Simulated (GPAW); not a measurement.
# Work function of Cl/Cu(111) at several levels, part 2 of 2

How far do functional and basis move the work function of Cl/Cu(111)?

GPAW 26.7.0; GPAW, PAW setups; slab in vacuum, relaxation (the session's first sound run).

So far, upper work function (eV): step 2 (relaxing the atoms, PBE, GPAW) 5.53; step 3 (plane waves, PBE) 5.53; step 4 (self-consistent run: xc = "revPBE") 5.42; step 5 (self-consistent run: xc = "vdW-DF2", GPAW, PAW setups, GPAW) 5.93; step 6 (self-consistent run: xc = "RPBE") 5.42.

### 7. OptPBE vdW: xc = "optPBE-vdW"

The same geometry under optPBE-vdW, to see how far the functional moves the levels against the vacuum (the van der Waals functionals take revPBE setups).

File run.py:

```python
import json
import numpy as np
from ase import Atoms
from gpaw import GPAW, PW

slab = Atoms(
    ['Cu', 'Cu', 'Cu', 'Cu', 'Cl'],
    positions=[
        [0.00000, 0.00000, 7.00000],
        [1.27633, 0.73689, 9.08423],
        [2.55266, 1.47378, 11.18488],
        [0.00000, -0.00000, 13.25877],
        [1.27633, 0.73689, 15.90377]],
    cell=[[2.55266, 0.0, 0.0], [1.27633, 2.21066, 0.0], [0.0, 0.0, 22.15981]],
    pbc=[True, True, False])

slab.calc = GPAW(mode=PW(400), xc='optPBE-vdW', kpts={'size': (14, 14, 1), 'gamma': True},
                 occupations={'name': 'fermi-dirac', 'width': 0.1}, nbands='160%',
                 convergence={'density': 1e-05}, maxiter=200,
                 poissonsolver={'dipolelayer': 'xy'},
                 symmetry={'tolerance': 1e-3}, txt='slab.txt')
result = {}
energy = slab.get_potential_energy()
fermi = slab.calc.get_fermi_level()
v = slab.calc.get_electrostatic_potential().mean((0, 1)) - fermi
n = slab.calc.get_pseudo_density().mean((0, 1))
L = slab.cell[2, 2]
z = np.arange(len(v)) * L / len(v)
low, high = slab.positions[:, 2].min(), slab.positions[:, 2].max()
below, above = np.interp([low - 4.8, high + 4.8], z, v)
slopes = [np.interp(x, z, np.gradient(v, z)) for x in (low - 4.8, high + 4.8)]
eps = np.array([[slab.calc.get_eigenvalues(k, s) for k in range(len(slab.calc.get_ibz_k_points()))]
                for s in range(slab.calc.get_number_of_spins())]) - fermi
top, bottom = eps[eps < 0].max(), eps[eps > 0].min()
dipole = slab.get_dipole_moment()[2]
print(f'energy {energy:.4f} eV, Fermi level {fermi:.4f} eV, dipole {dipole:.5f} e A')
print(f'potential 4.8 A off the faces, from the Fermi level: lower {below:.4f} eV, upper {above:.4f} eV')
print(f'slope of the potential there: lower {slopes[0]:.5f}, upper {slopes[1]:.5f} eV/A')
print(f'nearest levels on the mesh: {top:.4f} and {bottom:.4f} eV')
print('magnetic moment', round(slab.get_magnetic_moment(), 3))
result.update(energy=energy, fermi=fermi, dipole=dipole, below=below, above=above, slopes=slopes, edges=[top, bottom],
              z=z.tolist(), v=v.tolist(), n=n.tolist(), positions=slab.positions.tolist(),
              forces=slab.get_forces(apply_constraint=False).tolist(), moments=slab.get_magnetic_moments().tolist())
json.dump(result, open('result.json', 'w'))
```

Command:

```
$ OMP_NUM_THREADS=1 OPENBLAS_NUM_THREADS=1 python run.py
```

Output:

```text
energy -62.5408 eV, Fermi level 1.3450 eV, dipole -0.02272 e A
potential 4.8 A off the faces, from the Fermi level: lower 5.0040 eV, upper 5.7465 eV
slope of the potential there: lower -0.00128, upper 0.00012 eV/A
nearest levels on the mesh: -0.0282 and 0.0612 eV
magnetic moment 0.0
```

Run time: 3.1 min. Hardware: 1 thread of Arm Neoverse V1, shared host; peak memory 0.3 GiB.

Numbers from this step:

| Quantity | Value |
| --- | --- |
| dipole along the normal | -0.02272 e·Å |
| levels nearest the Fermi level on the mesh | -0.02817, 0.06125 eV from the Fermi level |
| upper work function | 5.746 eV |
| lower work function | 5.004 eV |

Table of electrostatic potential energy of an electron (without an applied field's), less the Fermi level, planar mean by z:

z (Å), electrostatic potential energy of an electron (without an applied field's), less the Fermi level, planar mean (eV) and a bar from the least value:
```
      0.0        5.4 ##############################
      0.5        5.0 #############################
      1.0        5.0 #############################
      1.5        5.0 #############################
      2.0        5.0 #############################
      2.5        5.0 #############################
      3.0        5.0 #############################
      3.5        5.0 #############################
      4.0        5.0 #############################
      4.5        4.9 #############################
      5.0        4.7 #############################
      5.5        4.0 #############################
      6.0        1.6 ##########################
      6.5       -7.0 ###################
      7.0      -18.6 #########
      7.5       -7.1 ###################
      8.0       -0.2 #########################
      8.5       -5.2 #####################
      9.0      -18.3 #########
      9.5       -9.7 #################
     10.0       -0.4 #########################
     10.5       -3.1 ######################
     11.0      -16.5 ###########
     11.5      -12.9 ##############
     12.0       -1.3 ########################
     12.5       -1.9 #######################
     13.0      -14.4 #############
     13.5      -15.1 ############
     14.0       -2.1 #######################
     14.5        2.5 ###########################
     15.0        1.3 ##########################
     15.5      -13.2 ##############
     16.0      -29.3 
     16.5       -4.7 #####################
     17.0        3.8 ############################
     17.5        5.4 ##############################
     18.0        5.7 ##############################
     18.5        5.7 ##############################
     19.0        5.7 ##############################
     19.5        5.7 ##############################
     20.0        5.7 ##############################
     20.5        5.7 ##############################
     21.0        5.7 ##############################
     21.5        5.7 ##############################
     22.0        5.5 ##############################
```

The upper face's work function is 5.746 eV, against 5.530 eV in the first plane-wave PBE run at this geometry.

### 8. Self-consistent run: xc = "LDA"

The same geometry under LDA, to see how far the functional moves the levels against the vacuum.

run.py, as its differences from that of step 7:

```diff
@@ -16,3 +16,3 @@
 
-slab.calc = GPAW(mode=PW(400), xc='optPBE-vdW', kpts={'size': (14, 14, 1), 'gamma': True},
+slab.calc = GPAW(mode=PW(400), xc='LDA', kpts={'size': (14, 14, 1), 'gamma': True},
                  occupations={'name': 'fermi-dirac', 'width': 0.1}, nbands='160%',
```

Output:

```text
energy -18.6608 eV, Fermi level 1.0700 eV, dipole -0.01792 e A
potential 4.8 A off the faces, from the Fermi level: lower 5.2165 eV, upper 5.8047 eV
slope of the potential there: lower -0.00072, upper 0.00004 eV/A
nearest levels on the mesh: -0.0300 and 0.0863 eV
magnetic moment 0.0
```

Elapsed: 2.1 min, on 1 thread; peak memory 0.22 GiB.

Numbers from this step:

- dipole along the normal: -0.01792 e·Å
- levels nearest the Fermi level on the mesh: -0.03000, 0.08635 eV from the Fermi level
- upper work function: 5.805 eV
- lower work function: 5.216 eV

The electrostatic potential energy of an electron (without an applied field's), less the Fermi level, planar mean oscillates, so the rows of the table below give means over windows of 2.11 Å about each position, cut where the curve ends. Its maxima inside the range that stand out by 2 % of the span (Å: eV): 8.0: 0.521, 10.1: 0.640, 12.2: 0.475, 14.7: 3.21. Its minima: 7.0: -18.4, 9.1: -18.7, 11.2: -18.7, 13.3: -18.6, 15.9: -31.2.

Electrostatic potential energy of an electron (without an applied field's), less the Fermi level, planar mean against z; means over each step:

| z (Å) | electrostatic potential energy of an electron (without an applied field's), less the Fermi level, planar mean (eV) |
| --- | --- |
| 1.05 | 5.24 |
| 3.17 | 5.21 |
| 5.28 | 3.83 |
| 7.39 | -7.43 |
| 9.50 | -7.49 |
| 11.61 | -7.57 |
| 13.72 | -6.56 |
| 15.83 | -10.6 |
| 17.94 | 5.41 |
| 20.05 | 5.80 |

The upper face's work function is 5.805 eV, against 5.530 eV in the first plane-wave PBE run at this geometry.

### 9. Real-space grid: mode = "fd"

A real-space grid is a second complete basis, so it checks the plane-wave result.

run.py, as its differences from that of step 8:

```diff
@@ -3,3 +3,3 @@
 from ase import Atoms
-from gpaw import GPAW, PW
+from gpaw import GPAW
 
@@ -16,3 +16,3 @@
 
-slab.calc = GPAW(mode=PW(400), xc='LDA', kpts={'size': (14, 14, 1), 'gamma': True},
+slab.calc = GPAW(mode='fd', h=0.18, xc='PBE', kpts={'size': (14, 14, 1), 'gamma': True},
                  occupations={'name': 'fermi-dirac', 'width': 0.1}, nbands='160%',
```

Output:

```text
energy -15.3285 eV, Fermi level -5.1863 eV, dipole -0.02089 e A
potential 4.8 A off the faces, from the Fermi level: lower 4.8428 eV, upper 5.5297 eV
slope of the potential there: lower -0.00050, upper 0.00003 eV/A
nearest levels on the mesh: -0.0225 and 0.0723 eV
magnetic moment 0.0
```

It took 8.2 min on 1 thread; peak memory 0.6 GiB.

Numbers from this step:

```
dipole along the normal                    : -0.02089 e·Å
levels nearest the Fermi level on the mesh : -0.02249, 0.07227 eV from the Fermi level
upper work function                        : 5.530 eV
lower work function                        : 4.843 eV
```

The electrostatic potential energy of an electron (without an applied field's), less the Fermi level, planar mean oscillates, so the rows of the table below give means over windows of 2.14 Å about each position, cut where the curve ends. Its maxima inside the range that stand out by 2 % of the span (Å: eV): 8.0: 0.0489, 10.1: 0.141, 12.2: 0.00407, 14.7: 2.82. Its minima: 7.0: -18.8, 9.1: -19.0, 11.2: -19.0, 13.2: -19.0, 15.9: -31.5.

Electrostatic potential energy of an electron (without an applied field's), less the Fermi level, planar mean against z; means over each step:

| z (Å) | electrostatic potential energy of an electron (without an applied field's), less the Fermi level, planar mean (eV) |
| --- | --- |
| 1.07 | 4.85 |
| 3.21 | 4.84 |
| 5.35 | 3.09 |
| 7.49 | -7.88 |
| 9.63 | -7.93 |
| 11.77 | -8.09 |
| 13.91 | -6.10 |
| 16.05 | -10.4 |
| 18.19 | 5.36 |
| 20.33 | 5.53 |

The upper face's work function is 5.530 eV, against 5.530 eV in the first plane-wave PBE run at this geometry.

### 10. Atomic orbitals: mode = "lcao"

Atom-centred orbitals end a few angstrom from the surface, which tests how much the density's tail matters.

run.py, as its differences from that of step 9:

```diff
@@ -16,4 +16,4 @@
 
-slab.calc = GPAW(mode='fd', h=0.18, xc='PBE', kpts={'size': (14, 14, 1), 'gamma': True},
-                 occupations={'name': 'fermi-dirac', 'width': 0.1}, nbands='160%',
+slab.calc = GPAW(mode='lcao', basis='dzp', h=0.18, xc='PBE', kpts={'size': (14, 14, 1), 'gamma': True},
+                 occupations={'name': 'fermi-dirac', 'width': 0.1}, nbands='120%',
                  convergence={'density': 1e-05}, maxiter=200,
```

Output:

```text
energy -13.6373 eV, Fermi level -4.9368 eV, dipole -0.03045 e A
potential 4.8 A off the faces, from the Fermi level: lower 4.4401 eV, upper 5.4334 eV
slope of the potential there: lower 0.00000, upper 0.00000 eV/A
nearest levels on the mesh: -0.0135 and 0.0210 eV
magnetic moment 0.0
```

The job ended after 3.4 min (1 thread; peak memory 0.25 GiB).

Numbers from this step:

* dipole along the normal: -0.03045 e·Å
* levels nearest the Fermi level on the mesh: -0.01355, 0.02099 eV from the Fermi level
* upper work function: 5.433 eV
* lower work function: 4.440 eV

The electrostatic potential energy of an electron (without an applied field's), less the Fermi level, planar mean oscillates, so the rows of the table below give means over windows of 2.14 Å about each position, cut where the curve ends. Its maxima inside the range that stand out by 2 % of the span (Å: eV): 8.0: -0.220, 10.1: -0.0699, 12.2: -0.192, 14.7: 2.73. Its minima: 7.0: -18.9, 9.1: -19.1, 11.2: -19.1, 13.2: -19.0, 15.9: -31.7.

Electrostatic potential energy of an electron (without an applied field's), less the Fermi level, planar mean against z; means over each step:

| z (Å) | electrostatic potential energy of an electron (without an applied field's), less the Fermi level, planar mean (eV) |
| --- | --- |
| 1.07 | 4.45 |
| 3.21 | 4.44 |
| 5.35 | 2.79 |
| 7.49 | -8.03 |
| 9.63 | -8.05 |
| 11.77 | -8.19 |
| 13.91 | -6.14 |
| 16.05 | -10.5 |
| 18.19 | 5.33 |
| 20.33 | 5.43 |

The upper face's work function is 5.433 eV, against 5.530 eV in the first plane-wave PBE run at this geometry.

### 11. All levels side by side

Times are for 1 thread of Arm Neoverse V1, shared host. Results by setting:

| no. | run | upper work function (eV) | lower work function (eV) | time | memory (GiB) |
| --- | --- | --- | --- | --- | --- |
| 1 | pw | 5.530 | 4.852 | 2.3 min | 0.22 |
| 2 | revPBE | 5.422 | 4.699 | 2.3 min | 0.22 |
| 3 | vdW DF2 | 5.929 | 5.200 | 2.1 min | 0.3 |
| 4 | RPBE | 5.419 | 4.674 | 2 min | 0.22 |
| 5 | optPBE vdW | 5.746 | 5.004 | 3.1 min | 0.3 |
| 6 | LDA | 5.805 | 5.216 | 2.1 min | 0.22 |
| 7 | fd | 5.530 | 4.843 | 8.2 min | 0.6 |
| 8 | lcao | 5.433 | 4.440 | 3.4 min | 0.25 |

### 12. Side by side

Results and costs are gathered.

This step: comparison of work functions, dipole and cost (GPAW 26.7.0).

Ladder, by row:

| step | code | work function, upper (eV) | work function, lower (eV) | dipole (e Å) | wall time (s) | peak memory (GiB) | threads |
| --- | --- | --- | --- | --- | --- | --- | --- |
| pw | GPAW | 5.53 | 4.852 | -0.02071 | 139.5 | 0.22 | 1 |
| revPBE | GPAW | 5.422 | 4.699 | -0.02211 | 135.6 | 0.22 | 1 |
| vdW-DF2 | GPAW | 5.929 | 5.2 | -0.02228 | 124.3 | 0.3 | 1 |
| RPBE | GPAW | 5.419 | 4.674 | -0.02279 | 120.7 | 0.22 | 1 |
| optPBE-vdW | GPAW | 5.746 | 5.004 | -0.02272 | 186.2 | 0.3 | 1 |
| LDA | GPAW | 5.805 | 5.216 | -0.01792 | 125 | 0.22 | 1 |
| fd | GPAW | 5.53 | 4.843 | -0.02089 | 490.9 | 0.6 | 1 |
| lcao | GPAW | 5.433 | 4.44 | -0.03045 | 202 | 0.25 | 1 |

### 13. A changed run

One more run, with changed settings.

This step: GPAW, PAW setups; slab in vacuum (GPAW 26.7.0).

run.py, as its differences from that of step 10:

```diff
@@ -3,3 +3,3 @@
 from ase import Atoms
-from gpaw import GPAW
+from gpaw import GPAW, PW
 
@@ -16,5 +16,5 @@
 
-slab.calc = GPAW(mode='lcao', basis='dzp', h=0.18, xc='PBE', kpts={'size': (14, 14, 1), 'gamma': True},
-                 occupations={'name': 'fermi-dirac', 'width': 0.1}, nbands='120%',
-                 convergence={'density': 1e-05}, maxiter=200,
+slab.calc = GPAW(mode=PW(400), xc='PBE', kpts={'size': (14, 14, 1), 'gamma': True},
+                 occupations={'name': 'fermi-dirac', 'width': 0.1}, nbands='160%',
+                 convergence={'density': 1e-05}, maxiter=6,
                  poissonsolver={'dipolelayer': 'xy'},
```

Output:

```text
gpaw.KohnShamConvergenceError
```

Run time: 24 s. Hardware: 1 thread; peak memory 0.22 GiB.

The run stopped without converging, so none of its numbers is a property of the system.

The fault put into the input: too few SCF iterations (maxiter = 6).

### 14. What came out

| Quantity | Value |
| --- | --- |
| work function, upper and lower face | 5.530 and 4.852 eV |
| dipole along the normal | -0.0207 e Å |

In words: With plane waves and PBE the work function is 5.53 eV on the upper face and 4.85 eV on the lower. The two faces differ by 0.68 eV, the step that the slab's dipole makes (e p/(ε0 A) gives 0.66 eV), so the dipole layer is needed. Over the sound runs of the table the upper face's work function spans 5.419 (RPBE) to 5.929 eV (vdW-DF2). The cell of 5.64 Å² holds one Cl, started on one chosen site; other sites and coverages weren't tried. The in-plane lattice was kept as typed, which isn't the functional's own and leaves some strain; spin-orbit coupling and temperature are left out.

[Logs are printed without paths, hosts, clocks, repeated set-up lines and the standing remarks that a program may print on its own settings, such as how far it seeks lower states.]

[Hosts, paths, dates, database ids (printed as entryN), source tags and the programs' standing remarks are cut or masked in the printed files.]
